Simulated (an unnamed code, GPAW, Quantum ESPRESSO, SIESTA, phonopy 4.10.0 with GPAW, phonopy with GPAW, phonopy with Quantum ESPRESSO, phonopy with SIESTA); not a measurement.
# Li3TeI (Pm-3m): modes at Γ in several programs, part 2 of 3

Wanted: relaxed cell and Γ modes of Li3TeI (Pm-3m), from more than one program.

Quantum ESPRESSO 7.5; DFT LDA, scalar-relativistic, plane waves, JTH PAW pseudopotentials (first level; the others are named where they enter).

So far, highest optical zone-centre mode (no LO-TO term) (cm⁻¹): step 5 (from forces to phonons, Quantum ESPRESSO LDA (own cell)) 499.

The structure was built from a prototype and need not be the compound's stable phase.

## Step 7: Displaced cells, GPAW LDA (own cell)

Level of this step: DFT LDA, scalar-relativistic, plane waves, GPAW PAW setups (GPAW).

forces.py

```python
import os
import numpy as np
from ase.io import read, write
from gpaw import GPAW, PW, FermiDirac
from glob import glob
from ase.parallel import parprint, world

def calculator(label):
    return GPAW(mode=PW(650), xc='LDA', kpts={'size': (4, 4, 4), 'gamma': True}, occupations=FermiDirac(0.01),
                convergence={'forces': 1e-4, 'density': 1e-7}, maxiter=200, txt=label + '.txt')

forces = []
for name in sorted(glob('POSCAR-*')):
    atoms = read(name, format='vasp')
    atoms.calc = calculator(name.replace('POSCAR', 'disp'))
    forces.append(atoms.get_forces())
    parprint(name, 'energy', round(atoms.get_potential_energy(), 6), 'eV  largest force', round(float(abs(forces[-1]).max()), 5), 'eV/A', flush=True)
if world.rank == 0:
    np.save('forces.npy', np.array(forces))
```

POSCAR

```
I  Te Li
 1.0000000000000000
     5.1416155000000030    0.0000000000000000    0.0000000000000000
     0.0000000000000000    5.1416155000000030    0.0000000000000000
     0.0000000000000000    0.0000000000000000    5.1416155000000030
 I   Te  Li 
   1   1   3
Direct
  0.0000000000000000  0.0000000000000000  0.0000000000000000
  0.5000000000000000  0.5000000000000000  0.5000000000000000
  0.5000000000000000  0.5000000000000000  0.0000000000000000
  0.5000000000000000  0.0000000000000000  0.5000000000000000
  0.0000000000000000  0.5000000000000000  0.5000000000000000
```

displace.py

```python
import phonopy
from phonopy.interface.calculator import read_crystal_structure, write_supercells_with_displacements

cell, info = read_crystal_structure('POSCAR', interface_mode='vasp')
ph = phonopy.Phonopy(cell, supercell_matrix=[1, 1, 1], primitive_matrix='P')
ph.generate_displacements(distance=0.01)
write_supercells_with_displacements('vasp', ph.supercell, ph.supercells_with_displacements)
ph.save('phonopy_disp.yaml')
print(len(ph.supercells_with_displacements), 'displaced supercells of', len(ph.supercell), 'atoms')
```

Run with:

```sh
> python displace.py
> mpirun -n 2 gpaw python forces.py
```

The program printed:

```text
POSCAR-001 energy -16.658941 eV  largest force 0.00814 eV/A
POSCAR-002 energy -16.658645 eV  largest force 0.06001 eV/A
POSCAR-003 energy -16.658808 eV  largest force 0.0429 eV/A
```

Numbers from this step:

| Item | Value |
| --- | --- |
| net force left over, by displaced cell | 0, 0, 0 eV/Å |

The largest force components lie between 0.0081 and 0.060 eV/Å. The forces are taken at 650 eV, well under the cutoff of the relaxation, so they carry a larger basis error.

## Step 8: Force constants by phonopy, GPAW LDA (own cell)

phonons.py

```python
import numpy as np
import phonopy

ph = phonopy.load('phonopy_disp.yaml', produce_fc=False, is_nac=False)
f = np.load('forces.npy')
ph.forces = f - f.mean(axis=1, keepdims=True)
ph.produce_force_constants()
ph.symmetrize_force_constants()
ph.run_qpoints([[0, 0, 0]])
print('THz', np.round(ph.qpoints.frequencies[0], 3))
ph.set_irreps([0, 0, 0], degeneracy_tolerance=0.05)
ph.show_irreps()
```

Run with:

```sh
> python phonons.py
```

The program printed:

```text
THz [-4.566 -4.566 -4.566 -4.537 -4.537 -4.537 -0.     0.     0.     1.61
  1.61   1.61  14.973 14.973 14.973]

-------------------------------
  Irreducible representations
-------------------------------
q-point: [0. 0. 0.]
Point group: m-3m
Point group at q-point: m-3m

Original rotation matrices:

     1         2         3         4         5         6
 --------  --------  --------  --------  --------  --------
  1  0  0  -1  0  0   0 -1  0   0  1  0  -1  0  0   1  0  0
  0  1  0   0 -1  0   1  0  0  -1  0  0   0 -1  0   0  1  0
  0  0  1   0  0 -1   0  0  1   0  0 -1   0  0  1   0  0 -1

     7         8         9        10        11        12
 --------  --------  --------  --------  --------  --------
  0  1  0   0 -1  0   1  0  0  -1  0  0   0 -1  0   0  1  0
 -1  0  0   1  0  0   0 -1  0   0  1  0  -1  0  0   1  0  0
  0  0  1   0  0 -1   0  0 -1   0  0  1   0  0 -1   0  0  1

    13        14        15        16        17        18
 --------  --------  --------  --------  --------  --------
 -1  0  0   1  0  0   0  1  0   0 -1  0   0  0  1   0  0 -1
  0  1  0   0 -1  0   1  0  0  -1  0  0   1  0  0  -1  0  0
  0  0 -1   0  0  1   0  0 -1   0  0  1   0  1  0   0 -1  0

    19        20        21        22        23        24
 --------  --------  --------  --------  --------  --------
  0  0  1   0  0 -1   0  0  1   0  0 -1   0  0  1   0  0 -1
  0 -1  0   0  1  0  -1  0  0   1  0  0   0  1  0   0 -1  0
  1  0  0  -1  0  0   0 -1  0   0  1  0  -1  0  0   1  0  0

    25        26        27        28        29        30
 --------  --------  --------  --------  --------  --------
  0  0 -1   0  0  1   0  0 -1   0  0  1   0  0 -1   0  0  1
  1  0  0  -1  0  0   0 -1  0   0  1  0  -1  0  0   1  0  0
  0 -1  0   0  1  0  -1  0  0   1  0  0   0  1  0   0 -1  0

    31        32        33        34        35        36
 --------  --------  --------  --------  --------  --------
  0  0 -1   0  0  1   0  1  0   0 -1  0   1  0  0  -1  0  0
[...]
37        38        39        40        41        42
 --------  --------  --------  --------  --------  --------
[...]
43        44        45        46        47        48
 --------  --------  --------  --------  --------  --------
[...]
Transformation matrix:

 1.000  0.000  0.000
 0.000  1.000  0.000
 0.000  0.000  1.000

Rotation matrices after transformation matrix:

     E         i        C4        S4       C4^2       sgh
 --------  --------  --------  --------  --------  --------
[...]
C4        S4       C4^2       sgh       C2        sgd
 --------  --------  --------  --------  --------  --------
[...]
C4^2       sgh       C2        sgd       C3        S6
 --------  --------  --------  --------  --------  --------
[...]
C2        sgd       C3        S6        C4        S4
 --------  --------  --------  --------  --------  --------
[...]
C3        S6        C2        sgd       C3        S6
 --------  --------  --------  --------  --------  --------
[...]
C4        S4        C3        S6        C4        S4
 --------  --------  --------  --------  --------  --------
[...]
0  1  0   0 -1  0   0  0  1   0  0 -1   0  0  1   0  0 -1
  1  0  0  -1  0  0   1  0  0  -1  0  0   0 -1  0   0  1  0

    C3        S6        C2        sgd       C3        S6
 --------  --------  --------  --------  --------  --------
  0 -1  0   0  1  0  -1  0  0   1  0  0   0 -1  0   0  1  0
  0  0  1   0  0 -1   0  0  1   0  0 -1   0  0 -1   0  0  1
 -1  0  0   1  0  0   0  1  0   0 -1  0   1  0  0  -1  0  0

    C2        sgd       C3        S6        C4        S4
 --------  --------  --------  --------  --------  --------
 -1  0  0   1  0  0   0  1  0   0 -1  0   1  0  0  -1  0  0
  0  0 -1   0  0  1   0  0 -1   0  0  1   0  0 -1   0  0  1
  0 -1  0   0  1  0  -1  0  0   1  0  0   0  1  0   0 -1  0

Character table:

  1 (  -4.566): Not found. Try adjusting tolerance value in IRREPS.
    ( 6,   0.0) ( 6, 180.0) ( 0,   0.0) ( 0,   0.0) ( 2, 180.0) ( 2,   0.0)
    ( 0,   0.0) ( 0,   0.0) ( 2, 180.0) ( 2,   0.0) ( 0,   0.0) ( 0,   0.0)
    ( 2, 180.0) ( 2,   0.0) ( 0,   0.0) ( 0,   0.0) ( 0,   0.0) ( 0,   0.0)
    ( 0,   0.0) ( 0,   0.0) ( 0,   0.0) ( 0,   0.0) ( 0,   0.0) ( 0,   0.0)
    ( 0,   0.0) ( 0,   0.0) ( 0,   0.0) ( 0,   0.0) ( 0,   0.0) ( 0,   0.0)
    ( 0,   0.0) ( 0,   0.0) ( 0,   0.0) ( 0,   0.0) ( 0,   0.0) ( 0,   0.0)
    ( 0,   0.0) ( 0,   0.0) ( 0,   0.0) ( 0,   0.0) ( 0,   0.0) ( 0,   0.0)
    ( 0,   0.0) ( 0,   0.0) ( 0,   0.0) ( 0,   0.0) ( 0,   0.0) ( 0,   0.0)

  7 (  -0.000): T1u
    ( 3,   0.0) ( 3, 180.0) ( 1,   0.0) ( 1, 180.0) ( 1, 180.0) ( 1,   0.0)
    ( 1,   0.0) ( 1, 180.0) ( 1, 180.0) ( 1,   0.0) ( 1, 180.0) ( 1,   0.0)
    ( 1, 180.0) ( 1,   0.0) ( 1, 180.0) ( 1,   0.0) ( 0,   0.0) ( 0,   0.0)
    ( 1, 180.0) ( 1,   0.0) ( 0,   0.0) ( 0,   0.0) ( 1,   0.0) ( 1, 180.0)
    ( 0,   0.0) ( 0,   0.0) ( 1, 180.0) ( 1,   0.0) ( 0,   0.0) ( 0,   0.0)
    ( 1,   0.0) ( 1, 180.0) ( 0,   0.0) ( 0,   0.0) ( 1,   0.0) ( 1, 180.0)
    ( 0,   0.0) ( 0,   0.0) ( 1, 180.0) ( 1,   0.0) ( 0,   0.0) ( 0,   0.0)
    ( 1, 180.0) ( 1,   0.0) ( 0,   0.0) ( 0,   0.0) ( 1,   0.0) ( 1, 180.0)

 10 (   1.610): T1u
[...]
13 (  14.973): T1u
    ( 3,   0.0) ( 3, 180.0) ( 1,   0.0) ( 1, 180.0) ( 1, 180.0) ( 1,   0.0)
    ( 1,   0.0) ( 1, 180.0) ( 1, 180.0) ( 1,   0.0) ( 1, 180.0) ( 1,   0.0)
    ( 1, 180.0) ( 1,   0.0) ( 1, 180.0) ( 1,   0.0) ( 0,   0.0) ( 0,   0.0)
    ( 1, 180.0) ( 1,   0.0) ( 0,   0.0) ( 0,   0.0) ( 1,   0.0) ( 1, 180.0)
    ( 0,   0.0) ( 0,   0.0) ( 1, 180.0) ( 1,   0.0) ( 0,   0.0) ( 0,   0.0)
    ( 1,   0.0) ( 1, 180.0) ( 0,   0.0) ( 0,   0.0) ( 1,   0.0) ( 1, 180.0)
    ( 0,   0.0) ( 0,   0.0) ( 1, 180.0) ( 1,   0.0) ( 0,   0.0) ( 0,   0.0)
    ( 1, 180.0) ( 1,   0.0) ( 0,   0.0) ( 0,   0.0) ( 1,   0.0) ( 1, 180.0)
```

Numbers from this step:

| Quantity | Value |
| --- | --- |
| highest optical zone-centre mode (no LO-TO term) | 499.4 cm⁻¹ |
| lowest optical zone-centre mode | -152.3 cm⁻¹ |

No LO-TO term; unit eigenvectors of the mass-weighted matrix. The modes at Γ (shares of kinetic energy by element, %) (negative means imaginary):

| mode | frequency (cm⁻¹) | I % | Te % | Li % |
| --- | --- | --- | --- | --- |
| 1 | -152.3 | 0 | 0 | 100 |
| 2 | -152.3 | 0 | 0 | 100 |
| 3 | -152.3 | 0 | 0 | 100 |
| 4 | -151.3 | 5 | 1 | 94 |
| 5 | -151.3 | 5 | 1 | 94 |
| 6 | -151.3 | 5 | 1 | 94 |
| 7 | 0.0 | 46 | 46 | 8 |
| 8 | 0.0 | 46 | 46 | 8 |
| 9 | 0.0 | 46 | 46 | 8 |
| 10 | 53.7 | 49 | 48 | 3 |
| 11 | 53.7 | 49 | 48 | 3 |
| 12 | 53.7 | 49 | 48 | 3 |
| 13 | 499.4 | 0 | 5 | 95 |
| 14 | 499.4 | 0 | 5 | 95 |
| 15 | 499.4 | 0 | 5 | 95 |

The highest optical mode goes from 499.3 cm⁻¹ in the first level to 499.4 cm⁻¹, in a cell 0.6 % larger.

## Step 9: The two compared: Quantum ESPRESSO LDA JTH PAW 50 (own cell) and GPAW LDA 650 (own cell)

Modes are matched by rank at each shared wavevector, so modes of unlike symmetry can be paired where their order differs.

Worked out from the results:

| Property | Result |
| --- | --- |
| root-mean-square difference | 0.96 cm⁻¹ |
| largest difference | 1.69 cm⁻¹ |

Mode numbers are those of the first run; the acoustic modes at Γ are left out. Frequencies side by side, by row:

```
q (reciprocal lattice)  mode  Quantum ESPRESSO LDA JTH PAW 50 (own cell) (cm⁻¹)  GPAW LDA 650 (own cell) (cm⁻¹)
                 0 0 0     1                                             -153.2                          -152.3
                 0 0 0     2                                             -153.2                          -152.3
                 0 0 0     3                                             -153.2                          -152.3
                 0 0 0     4                                               -153                          -151.3
                 0 0 0     5                                               -153                          -151.3
                 0 0 0     6                                               -153                          -151.3
                 0 0 0    10                                              53.47                           53.69
                 0 0 0    11                                              53.47                           53.69
                 0 0 0    12                                              53.47                           53.69
                 0 0 0    13                                              499.3                           499.4
                 0 0 0    14                                              499.3                           499.4
                 0 0 0    15                                              499.3                           499.4
```

The largest difference on the solved modes is 1.69 cm⁻¹, 0.34 % of the first level's highest frequency.

## Step 10: Displaced cells, GPAW LDA dzp

Atomic orbitals (dzp) on a grid make a smaller and less complete basis than plane waves.

This step: DFT LDA, scalar-relativistic, numerical atomic orbitals (dzp), GPAW PAW setups (GPAW 26.7.0).

forces.py: that of step 7 with these lines changed.

```diff
@@ -3,3 +3,3 @@
 from ase.io import read, write
-from gpaw import GPAW, PW, FermiDirac
+from gpaw import GPAW, FermiDirac
 from glob import glob
@@ -8,4 +8,4 @@
 def calculator(label):
-    return GPAW(mode=PW(650), xc='LDA', kpts={'size': (4, 4, 4), 'gamma': True}, occupations=FermiDirac(0.01),
-                convergence={'forces': 1e-4, 'density': 1e-7}, maxiter=200, txt=label + '.txt')
+    return GPAW(mode='lcao', basis='dzp', h=0.14, xc='LDA', kpts={'size': (4, 4, 4), 'gamma': True},
+                occupations=FermiDirac(0.01), convergence={'density': 1e-7}, maxiter=200, txt=label + '.txt')
```

POSCAR

```
I  Te Li
 1.0000000000000000
     5.1319629000000013    0.0000000000000000    0.0000000000000000
     0.0000000000000000    5.1319629000000013    0.0000000000000000
     0.0000000000000000    0.0000000000000000    5.1319629000000013
 I   Te  Li 
   1   1   3
Direct
  0.0000000000000000  0.0000000000000000  0.0000000000000000
  0.5000000000000000  0.5000000000000000  0.5000000000000000
  0.5000000000000000  0.5000000000000000  0.0000000000000000
  0.5000000000000000  0.0000000000000000  0.5000000000000000
  0.0000000000000000  0.5000000000000000  0.5000000000000000
```

displace.py is that of step 7.

Run with:

```sh
> python displace.py
> mpirun -n 2 gpaw python forces.py
```

The program printed:

```text
POSCAR-001 energy -15.916668 eV  largest force 0.0079 eV/A
POSCAR-002 energy -15.916359 eV  largest force 0.06662 eV/A
POSCAR-003 energy -15.9165 eV  largest force 0.04769 eV/A
```

Numbers from this step:

```yaml
net_force_left_over_by_displaced_cell: 0.00527, 0.0089, 7.00e-4 eV/Å
```

The largest force components lie between 0.0079 and 0.067 eV/Å. The forces don't sum to zero: up to 0.0089 eV/Å is left over, a ripple of the grid that the frequencies inherit.

## Step 11: Force constants by phonopy, GPAW LDA dzp

phonons.py is that of step 8.

Run with:

```sh
> python phonons.py
```

The program printed:

```text
THz [-5.621 -5.621 -5.621 -5.282 -5.282 -5.282 -0.    -0.     0.     0.938
  0.938  0.938 15.774 15.774 15.774]

-------------------------------
  Irreducible representations
-------------------------------
q-point: [0. 0. 0.]
Point group: m-3m
Point group at q-point: m-3m

Original rotation matrices:

     1         2         3         4         5         6
 --------  --------  --------  --------  --------  --------
  1  0  0  -1  0  0   0 -1  0   0  1  0  -1  0  0   1  0  0
  0  1  0   0 -1  0   1  0  0  -1  0  0   0 -1  0   0  1  0
  0  0  1   0  0 -1   0  0  1   0  0 -1   0  0  1   0  0 -1

     7         8         9        10        11        12
 --------  --------  --------  --------  --------  --------
[...]
13        14        15        16        17        18
 --------  --------  --------  --------  --------  --------
[...]
37        38        39        40        41        42
[...]
43        44        45        46        47        48
[...]
Transformation matrix:

 1.000  0.000  0.000
 0.000  1.000  0.000
[...]
C2        sgd       C3        S6        C4        S4
[...]
C3        S6        C2        sgd       C3        S6
[...]
C4        S4        C3        S6        C4        S4
[...]
C3        S6        C2        sgd       C3        S6
 --------  --------  --------  --------  --------  --------
[...]
C2        sgd       C3        S6        C4        S4
 --------  --------  --------  --------  --------  --------
[...]
0  0 -1   0  0  1   0  0 -1   0  0  1   0  0 -1   0  0  1
  0 -1  0   0  1  0  -1  0  0   1  0  0   0  1  0   0 -1  0

Character table:

  1 (  -5.621): T1u
    ( 3,   0.0) ( 3, 180.0) ( 1,   0.0) ( 1, 180.0) ( 1, 180.0) ( 1,   0.0)
    ( 1,   0.0) ( 1, 180.0) ( 1, 180.0) ( 1,   0.0) ( 1, 180.0) ( 1,   0.0)
    ( 1, 180.0) ( 1,   0.0) ( 1, 180.0) ( 1,   0.0) ( 0,   0.0) ( 0,   0.0)
[...]
4 (  -5.282): T2u
[...]
7 (  -0.000): T1u
[...]
10 (   0.938): T1u
[...]
13 (  15.774): T1u
[...]
( 0,   0.0) ( 0,   0.0) ( 1, 180.0) ( 1,   0.0) ( 0,   0.0) ( 0,   0.0)
    ( 1, 180.0) ( 1,   0.0) ( 0,   0.0) ( 0,   0.0) ( 1,   0.0) ( 1, 180.0)
```

Numbers from this step:

```yaml
highest_optical_zone_centre_mode_no_lo_to_term: 526.2 cm⁻¹
lowest_optical_zone_centre_mode: -187.5 cm⁻¹
```

No LO-TO term; unit eigenvectors of the mass-weighted matrix. The modes at Γ (shares of kinetic energy by element, %) (negative means imaginary):

```csv
mode,frequency (cm⁻¹),symmetry,I %,Te %,Li %
1,-187.5,T1u,3,2,95
2,-187.5,T1u,3,2,95
3,-187.5,T1u,3,2,95
4,-176.2,T2u,0,0,100
5,-176.2,T2u,0,0,100
6,-176.2,T2u,0,0,100
7,0.0,T1u,46,46,8
8,0.0,T1u,46,46,8
9,0.0,T1u,46,46,8
10,31.3,T1u,51,47,2
11,31.3,T1u,51,47,2
12,31.3,T1u,51,47,2
13,526.2,T1u,0,5,95
14,526.2,T1u,0,5,95
15,526.2,T1u,0,5,95
```

Displacements in mode 3 (-187.5 cm⁻¹), the largest set to 1:
```
I1  -0.06  0.00  0.00
Te2 -0.05  0.00  0.00
Li3  1.00  0.00  0.00
Li4  1.00  0.00  0.00
Li5 -0.03  0.00  0.00
```

Displacements in mode 13 (526.2 cm⁻¹), the largest set to 1:
```
I1   0.00  0.00  0.00
Te2 -0.05  0.00  0.00
Li3 -0.01  0.00  0.00
Li4 -0.01  0.00  0.00
Li5  1.00  0.00  0.00
```

The highest optical mode goes from 499 cm⁻¹ in the first level to 526 cm⁻¹ in the same cell.

## Step 12: Side by side: Quantum ESPRESSO LDA JTH PAW 50 (own cell) and GPAW LDA dzp

Modes are paired by rank here, not by symmetry.

Worked out from the results:

```
root-mean-square difference : 27.05 cm⁻¹
largest difference          : 34.33 cm⁻¹
```

Mode numbers are those of the first run; the acoustic modes at Γ are left out. Frequencies side by side, by row:

| q (reciprocal lattice) | mode | Quantum ESPRESSO LDA JTH PAW 50 (own cell) (cm⁻¹) | GPAW LDA dzp (cm⁻¹) |
| --- | --- | --- | --- |
| 0 0 0 | 1 | -153.2 | -187.5 |
| 0 0 0 | 2 | -153.2 | -187.5 |
| 0 0 0 | 3 | -153.2 | -187.5 |
| 0 0 0 | 4 | -153 | -176.2 |
| 0 0 0 | 5 | -153 | -176.2 |
| 0 0 0 | 6 | -153 | -176.2 |
| 0 0 0 | 10 | 53.47 | 31.29 |
| 0 0 0 | 11 | 53.47 | 31.29 |
| 0 0 0 | 12 | 53.47 | 31.29 |
| 0 0 0 | 13 | 499.3 | 526.2 |
| 0 0 0 | 14 | 499.3 | 526.2 |
| 0 0 0 | 15 | 499.3 | 526.2 |

The largest difference on the solved modes is 34.3 cm⁻¹, 6.9 % of the first level's highest frequency, between 153i and 188i cm⁻¹ as paired by rank.

## Step 13: Forces on displaced atoms, SIESTA PBEsol TZP

Strictly confined atomic orbitals (TZP) keep the basis small; forces then carry an error of the basis and a ripple from the real-space grid.

This step: DFT PBEsol, numerical atomic orbitals (TZP), PseudoDojo norm-conserving pseudopotentials converted to PSML (SIESTA 5.4.2).

forces.py

```python
import os
import numpy as np
from ase.io import read, write
from ase.units import Rydberg
from ase.calculators.siesta import Siesta
from ase.calculators.siesta.parameters import Species
from glob import glob

def calculator(label):
    return Siesta(label='siesta', directory=label, command='mpirun -n 2 siesta < PREFIX.fdf > PREFIX.out', xc='PBEsol', basis_set='TZP',
                  energy_shift=0.002 * Rydberg, mesh_cutoff=800 * Rydberg, spin='non-polarized', pseudo_path=os.path.abspath('pseudo'), symlink_pseudos=True,
                  species=[Species(symbol=e, basis_set='TZP', pseudopotential=e + '.psml') for e in ['I', 'Te', 'Li']],
                  fdf_arguments={'kgrid.MonkhorstPack': ['4 0 0 0.0', '0 4 0 0.0', '0 0 4 0.0'], 'SCF.DM.Tolerance': 1e-6, 'MaxSCFIterations': 200, 'SCF.MustConverge': True,
                                 'ElectronicTemperature': '0.01 eV', 'SCF.Mixer.Weight': 0.2, 'SCF.Mixer.History': 8, 'Diag.ParallelOverK': True, 'PAO.Polarization.NonPerturbative': True,
                                 'Grid.CellSampling': ['0.5 0.5 0.0', '0.5 0.0 0.5', '0.0 0.5 0.5']})

forces = []
for name in sorted(glob('POSCAR-*')):
    atoms = read(name, format='vasp')
    atoms.calc = calculator(name.replace('POSCAR', 'disp'))
    forces.append(atoms.get_forces())
    print(name, 'energy', round(atoms.get_potential_energy(), 6), 'eV  largest force', round(float(abs(forces[-1]).max()), 5), 'eV/A', flush=True)
np.save('forces.npy', np.array(forces))
```

POSCAR is that of step 10.

displace.py is that of step 10.

Run with:

```sh
> python displace.py
> python forces.py
```

The program printed:

```text
POSCAR-001 energy -3788.960332 eV  largest force 0.00841 eV/A
POSCAR-002 energy -3788.960006 eV  largest force 0.06729 eV/A
POSCAR-003 energy -3788.960182 eV  largest force 0.04883 eV/A
```

Worked out from the results:

- net force left over, by displaced cell: 3.60e-4, 9.00e-5, 3.00e-5 eV/Å

The largest force components lie between 0.0084 and 0.067 eV/Å.

[end of part 2 of 3]

[Host names and launcher messages were left out of these logs when they were recorded.]

[Logs are printed without paths, hosts, clocks, repeated set-up lines and the standing remarks that a program may print on its own settings, such as how far it seeks lower states.]

[Hosts, paths, dates, database ids (printed as entryN), source tags and the programs' standing remarks are cut or masked in the printed files.]
